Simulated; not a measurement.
# LaBi (model cell, started as wurtzite): phonons and vibrational spectra, part 2 of 2

How does LaBi (model cell, started as wurtzite) vibrate, and is this structure a minimum?

DFT r2SCAN, scalar-relativistic, plane waves, PAW.

So far. Step 3 (Bringing the structure to rest, k-mesh 6×6×6, smearing …): Little changed from the start: no atom moved by 0.005 Å and no cell edge by 0.1 %. The relaxed cell has a = 5.640, c = 6.594 Å (conventional setting).

The structure was built from a prototype and need not be the compound's stable phase.

## 4. Relaxing to small forces for the phonons

Phonons need a cell at rest on their own settings, so the relaxation is repeated with tight tolerances on forces and stress on the k mesh and occupations of the first response run.

File input.yaml:

```yaml
crystal:
  lattice:
    - [5.6395854204, 0.0, 0.0]
    - [-2.8197927102, 4.8840242409, 0.0]
    - [0.0, 0.0, 6.5944950558]
  atoms:
    - { symbol: La, position: [0.3333333333, 0.6666666667, -0.0624713556] }
    - { symbol: La, position: [0.6666666667, 0.3333333333, 0.4375286444] }
    - { symbol: Bi, position: [0.3333333333, 0.6666666667, 0.4374713556] }
    - { symbol: Bi, position: [0.6666666667, 0.3333333333, 0.9374713556] }
kpoints:
  mp_grid: { grid: [6, 6, 6] }
hamiltonian:
  xc: r2scan
scf:
  occupations: { method: gaussian, width: 0.01 }
output:
  forces: true
  stress: true
  eigenvalues: true
relax:
  adjacent_minimum: "off"
  f_tol: 0.001
  max_steps: 60
  cell: { stress_tol: 0.01 }
```

On the command line:

```console
dft run input.yaml --threads 4 --pin off --max-ram 7168MiB --backend cpu --events-out ev --progress --plain --runs-dir out
```

Numbers of over 12 decimals in the logs are rounded to 6 here.

What it wrote:

```text
[...]
Crystal: 4 atoms, lattice volume = 181.638 Å³
Basis set: ecut = 500 eV, 4591 PW (Γ), exchange–correlation on 180×180×200 points (64 copies of the dense FFT grid, shifted against one another)
Bands: 32, of which v1, the nominal top of the filled ones, is band 26 counted from 1 (25 counted from 0)
Symmetry: 12 space group operations
[...]
--- Relaxed structure (2 steps of the walk, 2 accepted, 1 SCFs on fresh bases) ---
[...]
cell:  # Å, volume = 181.5842 Å³
    - [5.639093, 0.0, 0]
    - [-2.819547, 4.883598, 0]
    - [0, 0.0, 6.593694]
  atoms:
    - { symbol: La, position: [0.333333, 0.666667, -0.062498] }
    - { symbol: La, position: [0.666667, 0.333333, 0.437502] }
    - { symbol: Bi, position: [0.333333, 0.666667, 0.437498] }
    - { symbol: Bi, position: [0.666667, 0.333333, 0.937498] }
[key lines of the parts left out:]
SCF converged after 7 iterations
Free energy (F): -37355.686401 eV
Fermi energy:    7.542517 eV
P = ⅓ Tr σ = 0.0044 GPa (0.044 kbar)
```

It took 28 s on 4 threads of Arm Neoverse V2, shared host; peak memory 0.9 GiB; 1.8 min of CPU time.

Little changed from the start: no atom moved by 0.005 Å and no cell edge by 0.1 %.

This step gave:

```yaml
pressure: 0.004416 GPa
gap_on_the_k_mesh: 0.1422 eV
volume_per_atom: 45.40 Å³
direct_gap_on_mesh: 0.5453 eV
```

The largest force component left is 0.086 meV/Å and the pressure is 0.004 GPa, within the tolerances set. The cell now holds 45.40 Å³/atom. Within 0.01 Å the structure now has space group P6_3/mmc, not the P6_3mc of the start.

## 5. Modes at Γ

The zone centre comes first: it holds the modes that light can see, as far as symmetry allows. No field response is asked.

File input.yaml:

```yaml
crystal:
  lattice:
    - [5.6390933667, 0.0, 0.0]
    - [-2.8195466834, 4.8835981099, 0.0]
    - [0.0, 0.0, 6.5936939035]
  atoms:
    - { symbol: La, position: [0.3333333333, 0.6666666667, -0.0624978928] }
    - { symbol: La, position: [0.6666666667, 0.3333333333, 0.4375021072] }
    - { symbol: Bi, position: [0.3333333333, 0.6666666667, 0.4374978928] }
    - { symbol: Bi, position: [0.6666666667, 0.3333333333, 0.9374978928] }
kpoints:
  mp_grid: { grid: [6, 6, 6] }
hamiltonian:
  xc: r2scan
scf:
  occupations: { method: gaussian, width: 0.01 }
output:
  eigenvalues: true
phonons:
  method: dfpt
```

What it wrote:

```text
[...]
Crystal: 4 atoms, lattice volume = 181.584 Å³
Basis set: ecut = 500 eV, 4591 PW (Γ), exchange–correlation on 225×225×320 points (125 copies of the dense FFT grid, shifted against one another)
Bands: 32, of which v1, the nominal top of the filled ones, is band 26 counted from 1 (25 counted from 0)
Symmetry: 24 space group operations
k-points: 68 of 216 (irreducible under 2 space group operations, time reversal used)
[...]
SCF iter   1: F=—  HF=-37355.659182 eV  |F-HF|=—  |Δ(HF+E_count)|=         —  Δρ=7.23e-3  dr2=1.81e-1  dr2_τ=1.14e-2  ethr=1.77e-3  ⟨swp⟩=8.9  Hψ=11779  notcnv=0  defer=1
[...]
SCF iter  11: F=-37355.686401 eV  HF=-37355.686401 eV  |F-HF|=1.46e-11  |Δ(HF+E_count)|=  2.91e-11  Δρ=2.16e-8  dr2=9.07e-13  dr2_τ=6.28e-14  ethr=1.00e-12  ⟨swp⟩=20.9  Hψ=16793  notcnv=0
SCF 1 converged in 11 iterations: F = -37355.686401 eV  dr2 = 9.07e-13
[...]
DFPT response loops at Γ: preconditioner auto → Resta (q_TF=auto, 2.215 Å⁻¹)  ε∞=20.5 (no band partly filled); β = 1.00, the filter's whole step (`scf.mixing.beta` (0.50) is not read by the response loops at its default; to damp them type it under 1.00, their step now; it binds the ground state too); Broyden in place of MSR1
SCF converged after 11 iterations
Free energy (F): -37355.686401 eV
[...]
Internal energy: -37355.686401 eV  (E = F + TS)
E sigma→0 (E₀):  -37355.686401 eV
Fermi energy:    7.542517 eV
[...]
--- Band table (eV; the first three rows and the last of 68) ---
  k-point 0: bands = [... 22 lower, 5.7496, 5.7496, 5.8916, 7.4716, 8.3697, 8.3697, 8.6031, 9.1626, ... 2 higher]
  k-point 1: bands = [... 22 lower, 5.6183, 5.6859, 5.6859, 6.7373, 8.5431, 8.5431, 8.6643, 9.1766, ... 2 higher]
  k-point 2: bands = [... 22 lower, 5.5333, 5.5709, 5.5709, 5.7054, 8.8115, 8.8939, 8.8939, 9.1187, ... 2 higher]
  k-point 67: bands = [... 22 lower, 5.9121, 6.0467, 6.2949, 6.5825, 8.1520, 8.5258, 8.9469, 9.1541, ... 2 higher]
--- Phonons (Γ-DFPT): 4 representative perturbations + reference, on 68 of 216 k-points (Σ response iterations 32) ---
  k mesh reduced under 2 symmetry operations, with k and −k counted as one. Each operation leaves every solved perturbation unchanged. A smaller set is not considered because the functional reads the kinetic-energy density
  ASR residual: 1.919e-4 → 0.000e0 eV/Å²; symmetrization residual: 1.837e-4 eV/Å²
  ASR residual per site (eV/Å²): 1.55e-4 1.55e-4 1.92e-4 1.92e-4
  Γ frequencies (cm⁻¹): 0.00 0.00 0.00 49.16 49.16 61.83 100.55 111.65 111.65 114.09 114.09 119.48
  non-analytic LO–TO correction: not included (Born effective charges unavailable; polar crystals: no LO–TO splitting at Γ)
```

Elapsed: 4.3 min, on 4 threads; peak memory 5.3 GiB; 17 min of CPU time.

Numbers from this step:

```yaml
sum_rule_residual_before_enforcement: 1.92e-4 eV/Å²
point_group: 6/mmm
highest_optical_mode_at_the_zone_centre_no_lo_to_term: 119.5 cm⁻¹
lowest_optical_zone_centre_mode: 49.16 cm⁻¹
```

Without the LO-TO term. Patterns of degenerate modes are one choice out of their space. Modes at Γ, with each element's share of the kinetic energy:

```csv
mode,frequency (cm⁻¹),symmetry,La %,Bi %
1,0.0,acoustic,40,60
2,0.0,acoustic,40,60
3,0.0,acoustic,40,60
4,49.2,E2g,29,71
5,49.2,E2g,29,71
6,61.8,B1g,25,75
7,100.5,A2u,60,40
8,111.7,E1u,60,40
9,111.7,E1u,60,40
10,114.1,E2g,71,29
11,114.1,E2g,71,29
12,119.5,B1g,75,25
```

Displacements in mode 5 (49.2 cm⁻¹), the largest set to 1:
```
La1  0.00  0.78  0.00
La2  0.00 -0.78  0.00
Bi3  0.00 -1.00  0.00
Bi4  0.00  1.00  0.00
```

Displacements in mode 9 (111.7 cm⁻¹), the largest set to 1:
```
La1  0.00  1.00  0.00
La2  0.00  1.00  0.00
Bi3  0.00 -0.66  0.00
Bi4  0.00 -0.66  0.00
```

Before it was imposed, the acoustic sum rule was missed by 1.9e-4 eV/Å². Small misses are needed for a sound result but don't prove that mesh and cutoff are converged. The lowest optical mode is real, 49.2 cm⁻¹.

## 6. Phonons on a q mesh

The mesh has a single point along some directions, so zone-edge points there are not solved. Linear response on a 2×2×1 q mesh gives force constants as far as a supercell of that size would.

input.yaml: that of step 5 with these lines changed.

```diff
@@ -20 +20,9 @@
   method: dfpt
+  qmesh: [2, 2, 1]
+  temperatures: { t_max: 1000, t_step: 50 }
+  qpath:
+    path:
+      - [[0.0, 0.0, 0.0], [0.5, 0.0, 0.0], [0.33333333, 0.33333333, 0.0], [0.0, 0.0, 0.0], [0.0, 0.0, 0.5], [0.5, 0.0, 0.5], [0.33333333, 0.33333333, 0.5], [0.0, 0.0, 0.5]]
+      - [[0.5, 0.0, 0.5], [0.5, 0.0, 0.0]]
+      - [[0.33333333, 0.33333333, 0.5], [0.33333333, 0.33333333, 0.0]]
+    npoints: 10
```

What it wrote:

```text
[...]
Crystal: 4 atoms, lattice volume = 181.584 Å³
Basis set: ecut = 500 eV, 4591 PW (Γ), exchange–correlation on 225×225×320 points (125 copies of the dense FFT grid, shifted against one another)
Bands: 32, of which v1, the nominal top of the filled ones, is band 26 counted from 1 (25 counted from 0)
Symmetry: 24 space group operations
k-points: 68 of 216 (irreducible under 2 space group operations, time reversal used)
[...]
SCF iter   1: F=—  HF=-37355.659182 eV  |F-HF|=—  |Δ(HF+E_count)|=         —  Δρ=7.23e-3  dr2=1.81e-1  dr2_τ=1.14e-2  ethr=1.77e-3  ⟨swp⟩=8.9  Hψ=11779  notcnv=0  defer=1
[...]
SCF iter  11: F=-37355.686401 eV  HF=-37355.686401 eV  |F-HF|=1.46e-11  |Δ(HF+E_count)|=  2.91e-11  Δρ=2.16e-8  dr2=9.07e-13  dr2_τ=6.28e-14  ethr=1.00e-12  ⟨swp⟩=20.9  Hψ=16793  notcnv=0
SCF 1 converged in 11 iterations: F = -37355.686401 eV  dr2 = 9.07e-13
[...]
NSCF: frozen V_eff on 28 k-points
WARN: eigensolver did not converge in 5 slots of this pass, the one above among them; of largest residual over every band (k=17): 1 band(s) unlocked (lowest unlocked band 31, counted from 0; max residual 5.76e-3 eV among the unlocked bands, 5.76e-3 eV over every band); of lowest unlocked band (k=4): band 31
[...]
SCF converged after 11 iterations
Free energy (F): -37355.686401 eV
[...]
Internal energy: -37355.686401 eV  (E = F + TS)
E sigma→0 (E₀):  -37355.686401 eV
Fermi energy:    7.542517 eV
[...]
--- Band table (eV; the first three rows and the last of 68) ---
  k-point 0: bands = [... 22 lower, 5.7496, 5.7496, 5.8916, 7.4716, 8.3697, 8.3697, 8.6031, 9.1626, ... 2 higher]
  k-point 1: bands = [... 22 lower, 5.6183, 5.6859, 5.6859, 6.7373, 8.5431, 8.5431, 8.6643, 9.1766, ... 2 higher]
  k-point 2: bands = [... 22 lower, 5.5333, 5.5709, 5.5709, 5.7054, 8.8115, 8.8939, 8.8939, 9.1187, ... 2 higher]
  k-point 67: bands = [... 22 lower, 5.9121, 6.0467, 6.2949, 6.5825, 8.1520, 8.5258, 8.9469, 9.1541, ... 2 higher]
[...]
ASR residual: 1.919e-4 → 0.000e0 eV/Å²; symmetrization residual: 1.837e-4 eV/Å²
  ASR residual per site (eV/Å²): 1.55e-4 1.55e-4 1.92e-4 1.92e-4
[...]
--- Phonons (arbitrary-q DFPT): 2 irreducible q on the 2×2×1 mesh ---
  q = [0.0000, 0.0000, 0.0000] (star 1, of the zone-centre solve; hermiticity 8.10e-5, symmetrization 2.61e-8): -0.00 -0.00 0.00 49.16 49.16 61.83 100.55 111.65 111.65 114.09 114.09 119.48
  q = [0.0000, -0.5000, 0.0000] (star 3, 6 solved perturbations on 52 of 216 k-point pairs; hermiticity 5.56e-5, symmetrization 2.02e-10): 7.08 38.85 51.93 52.25 70.75 82.94 107.99 110.59 114.47 115.80 116.79 120.49
  sum rule: each row above includes the acoustic sum rule's correction from the zone centre's row sums; it moved no ω² by more than (0.55 cm⁻¹)²
  mesh force constants: q→R imaginary residual 1.21e-17; ASR residual 1.919e-4 → 0.000e0 eV/Å²; symmetrization residual 2.665e-15 eV/Å²
  interpolated dispersion: 93 rows × 12 modes
  density of states and harmonic sums: on the 14×14×10 q-mesh, interpolated from the force constants of a 2×2×1 supercell (no non-analytic term)
  largest difference from the sums on the solved wave vectors: F 1.05e-1 eV, S 1.70e-4 and C_V 6.45e-5 eV/K
  zero-point energy: 0.061547 eV/cell   skipped modes (ω ≤ 0): 3   left out of the sums: 1.28e-4 of the cell's modes: C_V's classical limit lies that fraction below 3 k_B per atom; for a crystal, a wire or a layer, F and S can be off by more, and a phonons.interpolated_qmesh denser along its periods is the remedy for the sampling
```

Elapsed: 9.9 min, on 4 threads; peak memory 5.6 GiB.

This step gave:

- lowest mode on the q mesh (acoustic modes at Γ apart): 7.08 cm⁻¹
- highest frequency at a solved wavevector (no LO-TO term at Γ): 120.5 cm⁻¹

Frequencies (cm⁻¹) solved at each irreducible wavevector; negative means imaginary. Frequencies by wavevector, by row:

```csv
q in reciprocal lattice units,star,mode 1,mode 2,mode 3,mode 4,mode 10,mode 11,mode 12
0 0 0,1,0,0,0,49.2,114.1,114.1,119.5
0 -0.5 0,3,7.1,38.9,51.9,52.2,115.8,116.8,120.5
```

Symmetry leaves 2 wavevectors to solve. The lowest mode among them, the acoustic zeros apart, lies at q = (0, -0.5, 0) and is real, 7.1 cm⁻¹.

## 7. Outcome

```yaml
space_group_after_relaxation_within_0p01_a: P6_3/mmc
volume_per_atom: 45.4 Å³
gap_on_the_k_mesh: 0.142 eV
highest_optical_mode_at_the_zone_centre_no_lo_to_term: 119 cm⁻¹
lowest_optical_zone_centre_mode: 49.2 cm⁻¹
lowest_mode_on_the_q_mesh_acoustic_modes_at_gamma_apart: 7.1 cm⁻¹
imaginary_modes_on_the_2x2x1_q_mesh: none
```

**Reading.** The structure is a minimum as far as tested: no mode is imaginary at the 2 irreducible wavevectors of the 2×2×1 mesh, and the softest away from the acoustic zeros lies at 7 cm⁻¹. Without the field, the optical modes at Γ span 49 to 119 cm⁻¹. The highest mode in this list at Γ, 119.5 cm⁻¹, is mostly motion of La (75 % of the kinetic energy). The q mesh is too sparse to interpolate, so only the solved wavevectors are given. The relaxed cell left the space group of the starting entry, even within 0.1 Å, so it may not be the phase that the entry, or a measurement on it, describes. Where the field response was not run the interpolation lacks the dipole term, so the LO-TO splitting is missing from branches, density of states and sums. Spin-orbit coupling is left out, which can matter for the heavy elements here. A phonon run warned that its eigensolver left some bands unconverged in a pass. The starting cell was built on a prototype and not taken from a measurement, so the phase need not exist. These are harmonic frequencies at zero temperature: anharmonic shifts, linewidths and thermal expansion are left out.

[Logs are printed without paths, hosts, clocks, repeated set-up lines and the standing remarks that a program may print on its own settings, such as how far it seeks lower states.]

[Hosts, paths, dates, database ids (printed as entryN), source tags and the programs' standing remarks are cut or masked in the printed files.]
